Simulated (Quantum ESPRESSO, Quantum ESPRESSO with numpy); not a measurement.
# Band extrema and thermoelectric coefficients of GaN, part 5 of 5

Aim: where do the bands of GaN have their extrema, how heavy are electrons and holes, and what Seebeck coefficient follows?

Quantum ESPRESSO 7.5; DFT PBEsol, scalar-relativistic, plane waves, GBRV ultrasoft pseudopotentials.

So far, gap on the ground-state mesh (eV): step 2 (a first look on a coarse mesh) 1.71; step 3 (relaxation) 1.73. The relaxed cell has a = 4.496 Å (conventional setting).

## Step 7: Effective masses

Central differences along 13 directions give the curvature at each extremum. Two step lengths are used, which the caption names.

Input file bands.in:

```
&CONTROL
  verbosity = 'high'
  calculation = 'bands'
  prefix      = 'x'
  outdir      = './tmp'
  pseudo_dir  = './pseudo'
/
&SYSTEM
  nbnd = 20
  ibrav       = 0
  nat         = 2
  ntyp        = 2
  ecutwfc     = 45.0
  ecutrho     = 270.0
  occupations = 'fixed'
/
&ELECTRONS
  diago_full_acc = .true.
  diago_thr_init = 1.0d-9
  conv_thr         = 1.0d-12
  mixing_beta      = 0.7
  electron_maxstep = 100
/
ATOMIC_SPECIES
 Ga     69.7230  Ga.upf
 N      14.0070  N.upf
CELL_PARAMETERS angstrom
     0.000000000    2.247900469    2.247900469
     2.247900469    0.000000000    2.247900469
     2.247900469    2.247900469    0.000000000
ATOMIC_POSITIONS crystal
 Ga     0.000000000   0.000000000   0.000000000
 N      0.250000000   0.250000000   0.250000000
K_POINTS crystal
 106
   0.000000000  0.000000000  0.000000000 1
   0.000000000  0.002862116  0.002862116 1
   0.002862116  0.000000000  0.002862116 1
   0.002862116  0.002862116  0.000000000 1
   0.002023821  0.002023821  0.004047643 1
  -0.002023821  0.002023821  0.000000000 1
   0.002023821  0.004047643  0.002023821 1
  -0.002023821  0.000000000  0.002023821 1
      [... 98 more points cut here ...]
```

Run with:

```console
$ OMP_NUM_THREADS=1 mpirun -n 4 pw.x -nk 4 -in bands.in > bands.out
```

What it wrote:

```text
[banner, memory and clock lines left out]
Program PWSCF v.7.5

     Atomic positions and unit cell read from directory:
     ./tmp/x.save/

     Message from routine setup:
     using ibrav=0 with symmetry is DISCOURAGED, use correct ibrav instead

     G-vector sticks info

     bravais-lattice index     =            0
     lattice parameter (alat)  =       6.0075  a.u.
     unit-cell volume          =     153.3055 (a.u.)^3
     number of atoms/cell      =            2
     number of atomic types    =            2
     number of electrons       =        24.00
     number of Kohn-Sham states=           20
     kinetic-energy cutoff     =      45.0000  Ry
     charge density cutoff     =     270.0000  Ry
     Exchange-correlation= SLA  PW   PSX  PSC
                           (   1   4  10   8   0   0   0)

     celldm(1)=   6.007461  celldm(2)=   0.000000  celldm(3)=   0.000000
     celldm(4)=   0.000000  celldm(5)=   0.000000  celldm(6)=   0.000000

     crystal axes: (cart. coord. in units of alat)
               a(1) = (   0.000000   0.707107   0.707107 )
               a(2) = (   0.707107   0.000000   0.707107 )
               a(3) = (   0.707107   0.707107   0.000000 )

     reciprocal axes: (cart. coord. in units 2 pi/alat)
               b(1) = ( -0.707107  0.707107  0.707107 )
               b(2) = (  0.707107 -0.707107  0.707107 )
               b(3) = (  0.707107  0.707107 -0.707107 )

     PseudoPot. # 1 for Ga read from file:
     ./pseudo/Ga.upf
     Pseudo is Ultrasoft + core correction, Zval = 19.0
     Using radial grid of  871 points,  6 beta functions with:
                l(1) =   0
                l(2) =   0
                l(3) =   1
                l(4) =   1
                l(5) =   2
                l(6) =   2
     Q(r) pseudized with  8 coefficients,  rinner =    1.250   1.250   1.250
                                                       1.250   1.250

     PseudoPot. # 2 for N  read from file:
     ./pseudo/N.upf
     Pseudo is Ultrasoft + core correction, Zval =  5.0
     Using radial grid of  729 points,  4 beta functions with:
                l(1) =   0
                l(2) =   0
                l(3) =   1
                l(4) =   1
     Q(r) pseudized with  8 coefficients,  rinner =    0.900   0.900   0.900

     atomic species   valence    mass     pseudopotential
     Ga               19.00    69.72300     Ga( 1.00)
     N                 5.00    14.00700     N ( 1.00)

     24 Sym. Ops. (no inversion) found

   Cartesian axes

     site n.     atom                  positions (alat units)
         1        Ga     tau(   1) = (   0.0000000   0.0000000   0.0000000  )
         2        N      tau(   2) = (   0.3535534   0.3535534   0.3535534  )

   Crystallographic axes

     site n.     atom                  positions (cryst. coord.)
         1        Ga     tau(   1) = (  0.0000000  0.0000000  0.0000000  )
         2        N      tau(   2) = (  0.2500000  0.2500000  0.2500000  )

     number of k points=   106
                       cart. coord. in units 2pi/alat
        k(    1) = (   0.0000000   0.0000000   0.0000000), wk =   0.0188679
        k(    2) = (   0.0040476  -0.0000000   0.0000000), wk =   0.0188679
        k(    3) = (  -0.0000000   0.0040476   0.0000000), wk =   0.0188679
        k(    4) = (   0.0000000  -0.0000000   0.0040476), wk =   0.0188679
        k(    5) = (   0.0028621   0.0028621  -0.0000000), wk =   0.0188679
        k(    6) = (   0.0028621  -0.0028621  -0.0000000), wk =   0.0188679
        [...]

                       cryst. coord.
        k(    1) = (   0.0000000   0.0000000   0.0000000), wk =   0.0188679
        k(    2) = (  -0.0000000   0.0028621   0.0028621), wk =   0.0188679
        k(    3) = (   0.0028621  -0.0000000   0.0028621), wk =   0.0188679
        k(    4) = (   0.0028621   0.0028621  -0.0000000), wk =   0.0188679
        k(    5) = (   0.0020238   0.0020238   0.0040476), wk =   0.0188679
        k(    6) = (  -0.0020238   0.0020238  -0.0000000), wk =   0.0188679
        [...]

     Dense  grid:    11575 G-vectors     FFT dimensions: (  32,  32,  32)

     Smooth grid:     6231 G-vectors     FFT dimensions: (  25,  25,  25)

     Dynamical RAM for                 wfc:       0.24 MB

     Dynamical RAM for     wfc (w. buffer):       0.24 MB

     Dynamical RAM for           str. fact:       0.35 MB

     Dynamical RAM for           local pot:       0.00 MB

     Dynamical RAM for          nlocal pot:       0.31 MB

     Dynamical RAM for                qrad:       2.64 MB

     Dynamical RAM for          rho,v,vnew:       1.28 MB

     Dynamical RAM for           G-vectors:       0.71 MB

     Dynamical RAM for          h,s,v(r/c):       0.07 MB

     Dynamical RAM for          <psi|beta>:       0.01 MB

     Dynamical RAM for                 psi:       0.48 MB

     Dynamical RAM for                hpsi:       0.48 MB

     Dynamical RAM for                spsi:       0.48 MB

     Dynamical RAM for      wfcinit/wfcrot:       0.49 MB

     Dynamical RAM for           addusdens:       8.39 MB

     Check: negative core charge=   -0.000001

     The potential is recalculated from file :
     ./tmp/x.save/charge-density

     Starting wfcs are   16 randomized atomic wfcs +    4 random wfcs

     Band Structure Calculation
     Davidson diagonalization with overlap

     Computing kpt #:     1  of    27 on this pool

     Computing kpt #:     2  of    27 on this pool

     Computing kpt #:     3  of    27 on this pool

     Computing kpt #:     4  of    27 on this pool

     Computing kpt #:     5  of    27 on this pool

     Computing kpt #:     6  of    27 on this pool

     Computing kpt #:     7  of    27 on this pool

     Computing kpt #:     8  of    27 on this pool

     Computing kpt #:     9  of    27 on this pool

     Computing kpt #:    10  of    27 on this pool

     Computing kpt #:    11  of    27 on this pool

     Computing kpt #:    12  of    27 on this pool

     Computing kpt #:    13  of    27 on this pool

     Computing kpt #:    14  of    27 on this pool

     Computing kpt #:    15  of    27 on this pool

     Computing kpt #:    16  of    27 on this pool

[...]
Computing kpt #:    20  of    27 on this pool

     Computing kpt #:    21  of    27 on this pool

     Computing kpt #:    22  of    27 on this pool

     Computing kpt #:    23  of    27 on this pool

     Computing kpt #:    24  of    27 on this pool

     Computing kpt #:    25  of    27 on this pool

     Computing kpt #:    26  of    27 on this pool

     Computing kpt #:    27  of    27 on this pool

     ethr =  1.00E-09,  avg # of iterations = 22.9

     End of band structure calculation

          k = 0.0000 0.0000 0.0000 (   749 PWs)   bands (ev):

   -81.6765 -81.6765 -81.6765  -5.1748  -2.6008  -2.6008  -2.6008  -2.2661
    -2.2661  10.8184  10.8184  10.8184  12.5506  21.0766  21.0766  21.0766
    28.2956  29.5047  29.5047  29.5047

          k = 0.0040-0.0000 0.0000 (   749 PWs)   bands (ev):

   -81.6765 -81.6765 -81.6765  -5.1747  -2.6007  -2.6007  -2.6007  -2.2662
    -2.2661  10.8169  10.8181  10.8181  12.5521  21.0758  21.0769  21.0769
    28.2964  29.4938  29.5052  29.5052

          k =-0.0000 0.0040 0.0000 (   749 PWs)   bands (ev):

   -81.6765 -81.6765 -81.6765  -5.1747  -2.6007  -2.6007  -2.6007  -2.2662
    -2.2661  10.8169  10.8181  10.8181  12.5521  21.0758  21.0769  21.0769
    28.2964  29.4938  29.5052  29.5052

          k = 0.0000-0.0000 0.0040 (   749 PWs)   bands (ev):

   -81.6765 -81.6765 -81.6765  -5.1747  -2.6007  -2.6007  -2.6007  -2.2662
    -2.2661  10.8169  10.8181  10.8181  12.5521  21.0758  21.0769  21.0769
    28.2964  29.4938  29.5052  29.5052

     [... levels at further points cut ...]
          k = 0.0088-0.0088-0.0088 (   749 PWs)   bands (ev):

   -81.6765 -81.6765 -81.6765  -5.1730  -2.6005  -2.6005  -2.6003  -2.2662
    -2.2662  10.7930  10.8166  10.8166  12.5721  21.0671  21.0795  21.0795
    28.3074  29.4460  29.4460  29.4925

     XML data file, pseudopotentials, collected wavefunctions
```

Wall time 3.6 s (4 MPI ranks of Arm Neoverse V1, shared host); peak memory 0.09 GiB; 14 s of CPU time.

Numbers from this step:

- gap: 1.732 eV
- least direct gap at the extrema: 1.732 eV

Principal masses from central differences at 0.008 and 0.03 1/Å; none where several bands meet, where no mass tensor could be fitted or where the gap at the point is too small for a parabola; 0.04 and 0.08 1/Å away from Γ, extrapolated to zero step, since the plane-wave count jumps with k. Band extrema:

```tsv
band	point	k1	k2	k3	valleys in the zone	degeneracy	E - E_VBM (eV)	direct gap there (eV)	m1 (m_e)	m2 (m_e)	m3 (m_e)	DOS mass of one valley (m_e)	conductivity mass (m_e)	non-parabolicity (1/eV)
conduction	Γ	0	0	0	1	1	1.732	1.732	0.157	0.157	0.157	0.157	0.157	-
valence	Γ	0	0	0	1	3	0	1.732	-	-	-	-	-	-
```

Cartesian directions of the cell. Directional masses, by row:

```tsv
band	point	branch from the edge	offset from the edge (eV)	m along 100 (m_e)	m along 010 (m_e)	m along 001 (m_e)	m along 110 (m_e)	m along 101 (m_e)	m along 011 (m_e)	m along 111 (m_e)
conduction	Γ	1	0	0.157	0.157	0.157	0.157	0.157	0.157	0.157
valence	Γ	1	0	0.863	0.863	0.863	5.18	5.18	5.18	1.94
valence	Γ	2	0	0.863	0.863	0.863	0.863	0.863	0.863	1.94
valence	Γ	3	0	0.161	0.161	0.161	0.139	0.139	0.139	0.133
```

Band alignment, in eV, zero at the valence-band maximum:

```tsv
	energy (eV)
conduction Γ	1.73
valence Γ	0.00
valence Γ	0.00
valence Γ	0.00
```

The refined gap is 1.732 eV, within a few meV of the value on the ground-state mesh. The valence top is threefold here, which spin–orbit coupling would split.

## Step 8: Boltzmann transport at constant relaxation time

Boltzmann transport with one relaxation time: doping only moves the chemical potential, and τ drops out of the Seebeck and Hall coefficients.

This step: DFT PBEsol, scalar-relativistic, plane waves, GBRV ultrasoft pseudopotentials (Quantum ESPRESSO with numpy post-processing).

This step gave:

* hole density-of-states mass at 300 K: 2.7 m_e, all valleys
* electron density-of-states mass at 300 K: 0.167 m_e, all valleys; rough where light
* gap used: 1.732 eV

Rigid bands, constant relaxation time; rows that the mesh does not resolve are left out; x, y and z agree. Transport, by row:

```tsv
T (K)	doping (cm^-3, + holes)	mu - E_VBM (eV)	S x (uV/K)	sigma/tau x (1/(Ω m s))	kappa_e/tau x (W/(m K s))	S² sigma/tau x (W/(m K² s))	R_H, B along z (cm³/C)	Lorenz number (1e-8 V²/K²)	conductivity mass (m_e)	minority/majority carriers	mean S with tau ~ 1/DOS (uV/K)
300	-1.00e21	2.962	-10.7	6.26e19	4.58e14	7.14e9	-0.00615	2.44	0.45	2.00e-51	0.4
300	-3.00e20	2.434	-14.1	2.69e19	1.95e14	5.38e9	-0.0207	2.42	0.314	4.70e-42	-4.2
300	-1.00e20	2.127	-27.2	1.17e19	8.53e13	8.63e9	-0.0626	2.43	0.241	2.10e-36	-2.5
300	1.00e17	0.1813	842.5	3.02e15	1.65e10	2.14e9	70.1	1.82	0.935	1.50e-25	787.1
300	1.00e18	0.1217	644.1	3.02e16	1.65e11	1.25e10	7.01	1.82	0.934	1.50e-27	588.8
300	3.00e18	0.0931	549.6	9.05e16	4.95e11	2.73e10	2.33	1.82	0.934	1.70e-28	494.5
300	1.00e19	0.0615	446.2	3.02e17	1.65e12	6.02e10	0.698	1.82	0.932	1.50e-29	392
300	3.00e19	0.0317	352.5	9.11e17	4.97e12	1.13e11	0.23	1.82	0.928	1.60e-30	300.9
300	1.00e20	-0.0042	251.7	3.08e18	1.68e13	1.95e11	0.0671	1.82	0.915	1.20e-31	207.9
300	3.00e20	-0.0455	163.4	9.43e18	5.27e13	2.52e11	0.0212	1.86	0.896	7.90e-33	133.1
300	1.00e21	-0.1198	80.6	3.12e19	2.01e14	2.03e11	0.00598	2.15	0.902	1.30e-34	58.3
600	-3.00e20	2.428	-30.9	2.66e19	3.85e14	2.55e10	-0.0208	2.41	0.317	4.60e-21	-7.9
600	-1.00e20	2.119	-52.7	1.15e19	1.60e14	3.21e10	-0.0627	2.31	0.244	5.50e-18	-14.1
600	-3.00e19	1.912	-101.5	4.11e18	5.24e13	4.24e10	-0.21	2.12	0.205	9.90e-16	-47.9
600	-3.00e18	1.715	-263.5	4.54e17	5.08e12	3.16e10	-2.1	1.86	0.186	4.50e-13	-209.4
600	-1.00e18	1.652	-354.8	1.53e17	1.68e12	1.92e10	-6.29	1.83	0.185	4.60e-12	-300.7
600	-1.00e17	1.53	-551.6	1.53e16	1.67e11	4.66e9	-62.9	1.82	0.184	4.90e-10	-497.5
600	1.00e17	0.4209	922	3.08e15	3.21e10	2.62e9	62.4	1.74	0.916	4.90e-10	880.3
600	1.00e18	0.3018	723.6	3.08e16	3.21e11	1.61e10	6.24	1.74	0.915	4.90e-12	681.9
600	3.00e18	0.2449	628.9	9.23e16	9.62e11	3.65e10	2.08	1.74	0.915	5.40e-13	587.3
600	1.00e19	0.1823	525.3	3.08e17	3.21e12	8.49e10	0.623	1.74	0.915	4.90e-14	483.8
600	3.00e19	0.1245	430.9	9.24e17	9.66e12	1.72e11	0.207	1.74	0.915	5.30e-15	389.9
600	1.00e20	0.0588	328	3.08e18	3.26e13	3.32e11	0.0618	1.76	0.914	4.50e-16	288.4
600	3.00e20	-0.0076	235.9	9.25e18	1.00e14	5.15e11	0.0202	1.81	0.914	4.10e-17	199.2
600	1.00e21	-0.1029	142.7	3.04e19	3.61e14	6.19e11	0.00585	1.98	0.926	2.00e-18	109.9
900	-3.00e20	2.419	-46.4	2.64e19	5.61e14	5.67e10	-0.0209	2.36	0.321	6.20e-14	-11
900	-1.00e20	2.104	-78.6	1.12e19	2.24e14	6.94e10	-0.0632	2.22	0.251	1.10e-11	-27.6
900	-3.00e19	1.888	-141.6	3.93e18	7.11e13	7.89e10	-0.211	2.01	0.215	5.70e-10	-80.3
900	-1.00e19	1.758	-220	1.39e18	2.36e13	6.73e10	-0.633	1.89	0.203	9.20e-9	-156.6
900	-3.00e18	1.648	-317.2	4.27e17	7.05e12	4.29e10	-2.11	1.83	0.198	1.30e-7	-254.1
900	-1.00e18	1.558	-410	1.43e17	2.34e12	2.41e10	-6.33	1.82	0.197	1.20e-6	-346.9
900	-1.00e17	1.377	-607.4	1.44e16	2.36e11	5.30e9	-63.3	1.82	0.196	1.30e-4	-544.5
900	1.00e17	0.6805	969.7	3.03e15	5.74e10	2.85e9	59	2.11	0.931	1.30e-4	827
900	1.00e18	0.5019	772.6	3.02e16	4.84e11	1.81e10	5.92	1.78	0.932	1.30e-6	729.5
900	3.00e18	0.4166	678	9.08e16	1.45e12	4.17e10	1.97	1.78	0.932	1.40e-7	635.7
900	1.00e19	0.323	574.3	3.02e17	4.84e12	9.98e10	0.592	1.78	0.932	1.30e-8	532.2
900	3.00e19	0.237	479.8	9.07e17	1.45e13	2.09e11	0.197	1.78	0.932	1.40e-9	437.8
900	1.00e20	0.1408	376.7	3.02e18	4.87e13	4.29e11	0.0589	1.79	0.932	1.20e-10	335.2
900	3.00e20	0.0476	283.9	9.04e18	1.48e14	7.29e11	0.0195	1.82	0.935	1.20e-11	243.3
900	1.00e21	-0.0733	187.1	2.98e19	5.16e14	1.04e12	0.00568	1.93	0.946	7.60e-13	148.8
```

Mean of the diagonal. Seebeck coefficient against p-type doping:

```tsv
p-type doping (cm^-3)	300 K (μV/K)	600 K (μV/K)	900 K (μV/K)
1.0e17	842	922	970
1.0e18	644	724	773
3.0e18	550	629	678
1.0e19	446	525	574
3.0e19	352	431	480
1.0e20	252	328	377
3.0e20	163	236	284
1.0e21	80.6	143	187
```

Density of states against energy, zero at the valence-band maximum; read off at these points:

```tsv
energy (eV)	density of states (states/eV/cell)
-1.50	1.38
-1.44	1.39
-1.40	1.40
-1.34	1.41
-1.30	1.35
-1.20	1.37
-1.10	1.40
-1.04	1.45
-1.00	1.38
-0.90	1.07
-0.80	0.854
-0.70	0.780
-0.60	0.668
-0.50	0.644
-0.40	0.523
-0.30	0.446
-0.20	0.331
-0.10	0.236
0.00	0.016
0.10	0
0.20	0
0.30	0
0.40	0
0.50	0
0.60	0
0.70	0
0.80	0
0.90	0
1.00	0
1.10	0
1.20	0
1.30	0
1.40	0
1.50	0
1.60	0
1.70	0
1.80	0.004
1.90	0.00300
2.00	0.008
2.10	0.01
2.20	0.014
2.30	0.0130
2.40	0.0230
2.50	0.023
2.60	0.026
2.70	0.03
2.80	0.0360
2.90	0.0420
3.00	0.044
3.10	0.055
3.20	0.061
```

Settings: bands on 18×18×18 points, 1247 star functions (5 a point), sums on 108×108×108; no shift of the gap.

The thermal density-of-states mass of electrons, 0.17 mₑ, agrees with 0.16 mₑ from the curvature and the valley count.

## Step 9: What came out

```
gap                                                      : 1.732 eV, direct
valence-band maximum                                     : Γ
conduction-band minimum                                  : Γ
electron masses (mₑ)                                     : 0.157, 0.157, 0.157
hole masses along [100], from the top branch down (mₑ)   : 0.863, 0.863, 0.161
hole masses along [111], from the top branch down (mₑ)   : 1.94, 1.94, 0.133
Seebeck coefficient at 300 K, p-type 1e19 cm⁻³ (x, y, z) : 446, 446, 446 µV/K
```

In words: GaN has a direct gap of 1.73 eV at this level, from Γ to Γ, with conductivity masses of 0.16 mₑ (from the curvature) for electrons and 0.93 mₑ (thermal average) for holes. The conduction valley is nearly isotropic. The valence top is 3-fold degenerate, so holes have several branches whose masses depend on direction. Spin–orbit coupling, left out here, would split a branch off, which lowers the hole density of states and the p-type Seebeck coefficient. At 1e20 cm⁻³ and 300 K the power factor over τ is larger for holes, by a factor of 23; equal relaxation times are assumed, which favours heavy bands. In a two-band k·p picture mₑ/m* = 1 + E_P/E_g, which gives a Kane energy of 9 eV: the mass scales with the gap, so a level that opens the gap makes the electrons heavier. Between 1e17 and 1e18 cm⁻³ the Seebeck coefficient of holes falls by 198 µV/K, the (k/e) ln 10 = 198 µV/K a decade of a non-degenerate gas. Semilocal functionals usually give gaps that are too small, and light masses that are too light along with them. Spin–orbit coupling is left out, which can shift and split bands of the heavier elements.

[Launcher and loader lines and one remark on files are left out of these logs.]

[Logs are printed without paths, hosts, clocks, repeated set-up lines and the standing remarks that a program may print on its own settings, such as how far it seeks lower states.]

[Hosts, paths, dates, database ids (printed as entryN), source tags and the programs' standing remarks are cut or masked in the printed files.]
